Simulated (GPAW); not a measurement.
## 1T-NiSTe monolayer: dipole along the normal against field, fitted and tested on a withheld row

System: 1T-NiSTe monolayer, 1 Te, 1 Ni and 1 S in the cell. Cell as run: a = 3.566, b = 3.566, c = 18.542 Å, angles 90.0, 90.0, 120.0°, 3 atoms. From the study “Screening of a field by 1T-NiSTe monolayer”.

Method: GPAW, PAW setups; layer in a repeated cell with vacuum, relaxation of atoms and in-plane cell; induced dipole against applied field (GPAW 26.7.0). Settings shared by all rows: cutoff 400 eV. The relaxation of atoms and cell ran in a fully periodic cell without the dipole layer, so the atoms of this polar layer felt a small spurious field. The runs had no spin polarisation, so a magnetic state, which thin layers of d-metal atoms can have, wasn't tested. The layer's cell and atoms come from the relaxation; spin-orbit coupling and temperature are left out.

Computed values, one withheld:

| field (V/Å) | dipole along the normal (e·Å) |
| --- | --- |
| -0.2 | -0.1504 |
| -0.1 | -0.1197 |
| -0.05 | -0.1044 |
| 0 | -0.0893 |
| 0.05 | -0.0736 |
| 0.1 | -0.0582 |
| 0.2 | ? |
| 0.3 | 0.0037 |

Fit the rows given and predict the dipole along the normal at field = 0.2 V/Å.

**Law.** In a weak field the induced dipole is proportional to the field, so the points should lie on a straight line whose intercept is the permanent dipole. In symbols, p = c0 + c1 F, with dipole along the normal in e·Å.

**Fit.** Least squares on 7 rows: the means are 0.0142857 for F and -0.0845571 for the value; the sums about the means are Sxx = 0.153571 and Sxy = 0.0473357. So c1 = Sxy/Sxx = 0.308233 and c0 = -0.0845571 − c1 × 0.0142857 = -0.08896.

| field (V/Å) | computed | fit | computed − fit |
| --- | --- | --- | --- |
| -0.2 | -0.1504 | -0.15061 | 0.00021 |
| -0.1 | -0.1197 | -0.11978 | 0.00008 |
| -0.05 | -0.1044 | -0.10437 | -0.00003 |
| 0 | -0.0893 | -0.08896 | -0.00034 |
| 0.05 | -0.0736 | -0.07355 | -0.00005 |
| 0.1 | -0.0582 | -0.05814 | -0.00006 |
| 0.3 | 0.0037 | 0.00351 | 0.00019 |

The slope, 0.308 e Å²/V, is the response of the cell; times 14.40 eV Å it is a polarisability volume α of 4.44 Å³. Over the cell's area of 11.01 Å², 4πα/A = 5.06 Å, which in a slab model is d (1 − 1/ε).

**Prediction.** At field = 0.2 V/Å the law predicts -0.02731 e·Å. The computed value is -0.0273 e·Å, within one unit of its last digit of the prediction. The row lies between fitted rows, so this is an interpolation. The miss is of the size of the rounding of the printed values.

Wall times in the study that this comes from, which may hold more runs than are used here (GPAW, whole script, PBE, NiTeS, 3 atoms, k-mesh 9×9, cutoff 400 eV): 8 runs, 33 s to 2.7 min each, on 1 thread of Arm Neoverse V1, shared host.

[Hosts, paths, dates, database ids (printed as entryN), source tags and the programs' standing remarks are cut or masked in the printed files.]
